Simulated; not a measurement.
# Band gap of TeMoS (2H monolayer (Janus)) from density functionals to GW, part 2 of 2

Aim: the gap of TeMoS (2H monolayer (Janus)) at several levels of theory on one structure, with the time that each takes.

Density functionals, hybrids and G0W0, plane waves, PAW. Known limits of the many-body steps: not at the basis limit; coarse mesh for a sheet; no spin-orbit coupling.

So far. Step 4 (HSE06 on the 6×6×1 mesh): The gap stands +0.46 eV against PBE. Step 5 (PBE0 on the 6×6×1 mesh): The gap stands +1.13 eV against PBE.

In doubt: masses and optical values from hybrid runs of this build are listed as unsure (step 7), which bears on the screening that GW takes from such a start.

### Step 6. G0W0@PBE, 9×9×1 mesh, 771 empty bands, screening to 110 eV

G0W0 replaces the xc potential by the self-energy, built once from these orbitals. Only a window of levels is corrected, while the sums run over the empty bands that the input names.

This step: G0W0 on PBE, plane waves, PAW.

Contents of input.yaml:

```yaml
crystal:
  lattice:
    - [3.3671754282, 0.0, 0.0]
    - [-1.6835877141, 2.9160594598, 0.0]
    - [0.0, 0.0, 30.0]
  atoms:
    - { symbol: Mo, position: [0.3333333333, 0.6666666667, 0.5072013274] }
    - { symbol: S, position: [0.6666666667, 0.3333333333, 0.5562519844] }
    - { symbol: Te, position: [0.6666666667, 0.3333333333, 0.4437480156] }
  periodic: [true, true, false]
kpoints:
  mp_grid: { grid: [9, 9, 1] }
hamiltonian:
  xc: pbe
scf:
  occupations: { method: fixed }
  convergence: { dr2_threshold: 1.0e-10 }
gw:
  n_empty_bands: 771
  ecut_chi: 110.0
  qp_bands: [v2, c2]
  qp_kpoints: band_edges
  screening: { model: contour_deformation }
```

On the command line:

```console
> dft run input.yaml --threads 3 --pin off --max-ram 92160MiB --backend cuda --events-out ev --progress --plain --runs-dir out --devices 1 --max-vram 13GiB
```

Numbers of over 12 decimals in the logs are rounded to 6 here.

The log of the run:

```text
GPUs: using 1 of 1 available (devices: 1).
[...]
GPU FFT provider: cuFFT
GPU libraries: cuBLAS 13.8.2, cuFFT 12.4.0, cuSOLVER 12.3.4
Crystal: 3 atoms, lattice volume = 294.567 Å³
Basis set: ecut = 420 eV, 5825 PW (Γ)
Bands: 22, of which v1, the nominal top of the filled ones, is band 18 counted from 1 (17 counted from 0)
Symmetry: 6 space group operations
[...]
k-points: 12 of 81 (time reversal used)
[...]
1    20     -2.6033   -14.0078    -4.1738   -18.6158  0.6787    -2.1597    -2.1690  root
[...]
11    17     -7.2278   -18.9188     2.0797   -16.4612  0.6879    -7.6131    -7.6056  root
    11    18     -5.5133   -18.3133     0.1500   -18.0757  0.6988    -5.6011    -5.6009  root
    11    19     -4.1115   -15.7072    -3.7430   -19.9678  0.6891    -3.5846    -3.5939  root
    11    20     -3.0353   -13.3605    -4.0949   -17.9333  0.7004    -2.5467    -2.5575  root
[key lines of the parts left out:]
SCF converged after 11 iterations
Free energy (F): -12839.569669 eV
Fermi energy:    -5.111168 eV
```

Wall time 5.1 min (1 × NVIDIA H100 80GB HBM3 (shared by 6 runs) with 3 threads of AMD EPYC 7R13 (Zen 3), shared host); peak memory 3.4 GiB; 8.6 min of CPU time.

Numbers from this step:

- bands summed: 789
- plane waves in the screening matrix: 741
- G0W0 gap on the mesh: 1.718 eV
- k of the valence top: 0, 0, 0
- k of the conduction bottom: 0.3333, 0.3333, 0
- starting gap on the mesh: 0.9997 eV
- least direct G0W0 gap on the computed points: 2.007 eV

The gap on the mesh goes from 1.00 eV to 1.72 eV, a correction of +0.72 eV. Between the two edge states, bare exchange in place of the xc potential would open the gap by 5.10 eV, and correlation takes back 4.38 eV.

### Step 7. G0W0@HSE06, 9×9×1 mesh, 358 empty bands, screening to 66 eV

One-shot GW remembers its start. Another functional's orbitals and levels show by how much. Bands and cutoff are not those of the step before, so part of the change comes from them.

This step: G0W0 on HSE06, plane waves, PAW.

Edit input.yaml of step 6 so:

```diff
@@ -13,9 +13,8 @@
 hamiltonian:
-  xc: pbe
+  xc: hse06
 scf:
   occupations: { method: fixed }
-  convergence: { dr2_threshold: 1.0e-10 }
 gw:
-  n_empty_bands: 771
-  ecut_chi: 110.0
+  n_empty_bands: 358
+  ecut_chi: 66.0
   qp_bands: [v2, c2]
```

The log of the run:

```text
GPUs: using 1 of 1 available (devices: 1).
[...]
GPU FFT provider: cuFFT
GPU libraries: cuBLAS 13.8.2, cuFFT 12.4.0, cuSOLVER 12.3.4
Crystal: 3 atoms, lattice volume = 294.567 Å³
Basis set: ecut = 420 eV, 5825 PW (Γ)
Bands: 22, of which v1, the nominal top of the filled ones, is band 18 counted from 1 (17 counted from 0)
Symmetry: 6 space group operations
[...]
k-points: 12 of 81 (time reversal used)
[...]
1    19     -2.6264   -13.0512    -3.6512   -17.1603  0.7377    -2.1616    -2.1685  root
     1    20     -2.3225   -12.5609    -3.6972   -16.6698  0.7321    -1.9041    -1.9108  root
[...]
11    17     -7.9507   -18.7917     2.0925   -16.8949  0.7183    -7.7560    -7.7549  root
    11    18     -5.8925   -18.1911     0.2983   -18.1079  0.7359    -5.6781    -5.6774  root
    11    19     -4.0590   -15.5218    -3.3545   -19.4684  0.7289    -3.4586    -3.4669  root
    11    20     -2.8297   -12.9641    -3.7201   -17.1642  0.7393    -2.3427    -2.3497  root
[key lines of the parts left out:]
Free energy (F): -12846.438970 eV
Fermi energy:    -5.517037 eV
```

Elapsed: 2 min, on 1 × NVIDIA H100 80GB HBM3 (shared by 6 runs) with 3 threads; peak memory 2.6 GiB; 2.2 min of CPU time.

This step gave:

| Item | Value |
| --- | --- |
| bands summed | 376 |
| plane waves in the screening matrix | 351 |
| G0W0 gap on the mesh | 1.887 eV |
| k of the valence top | 0, 0, 0 |
| k of the conduction bottom | 0.3333, 0.3333, 0 |
| starting gap on the mesh | 1.458 eV |
| least direct G0W0 gap on the computed points | 2.210 eV |

Against the run with 9×9×1 mesh, 771 empty bands, screening to 110 eV on PBE, the gap moves by +0.17 eV, while the start moved by +0.46 eV.

### Step 8. Gap and cost by level

Times are wall times on 1 × NVIDIA H100 80GB HBM3 (shared by 6 runs) with 3 threads of AMD EPYC 7R13 (Zen 3), shared host, good to a factor of about two. G0W0 rows are gaps on the mesh, lowered by the amount that the mesh misses the start's edges, a rough step that assumes the same correction there, and left as they are where G0W0 moved an edge. Each GW time includes its own self-consistent start, and the row with a band path holds that path's cost.

| level | mesh | empty bands, cutoff | gap (eV) | least direct gap (eV) | time |
| --- | --- | --- | --- | --- | --- |
| PBE | 6×6×1 | - | 1.00 | 1.40 | 10 s |
| PBE+SOC | 9×9×1 | - | 0.98 | 1.29 | 18 s |
| HSE06 | 6×6×1 | - | 1.46 | 1.84 | 39 s |
| PBE0 | 6×6×1 | - | 2.13 | 2.50 | 35 s |
| G0W0@PBE | 9×9×1 | 771, 110 eV | 1.72 | - | 5.1 min |
| G0W0@HSE06 | 9×9×1 | 358, 66 eV | 1.89 | - | 2 min |

### Step 9. Outcome

```yaml
pbe: 1.00 eV
pbe_soc: 0.98 eV
hse06: 1.46 eV
pbe0: 2.13 eV
g0w0_pbe: 1.72 eV (789 bands)
g0w0_hse06: 1.89 eV (376 bands)
how_g0w0_is_read: gap on the mesh, lowered by the amount that the mesh misses the start's edges, a rough step that assumes the same correction there
known_limits: not at the basis limit; coarse mesh for a sheet; no spin-orbit coupling
```

What this shows: No functional comes within 0.25 eV of G0W0@PBE. Of the functionals, HSE06 lies nearest G0W0@PBE (−0.26 eV), at 0.13 times its time. The G0W0 values span 0.17 eV over their starting points, which themselves span 0.46 eV; the highest and lowest are at different counts of bands, so the spread is not like for like. PBE0 lies 0.67 eV above HSE06, from the long-range exchange that HSE06 screens away. Spin-orbit coupling changes the PBE gap by −0.02 eV; only rows marked SOC hold it. The G0W0 rows differ in bands and cutoff, so their differences hold a basis part of either sign. Bands and cutoff are finite, so the gap is not at the basis limit. The miss can reach some tenths of an eV and take either sign; the mesh is an error of its own. The mesh in the plane is coarse for a sheet; gap and any exciton binding can still move on denser ones.

[Paths, hosts, dates, memory and timing lines, banners, echoed tables and standing remarks are left out of the program output.]

[Logs are printed without paths, hosts, clocks, repeated set-up lines and the standing remarks that a program may print on its own settings, such as how far it seeks lower states.]

[Runs of the session that timed out or met a known fault of the program may be left out.]

[Cells called generated may have been cut or substituted from an entry of the Crystallography Open Database or the Materials Project.]

[Hosts, paths, dates, database ids (printed as entryN), source tags and the programs' standing remarks are cut or masked in the printed files.]
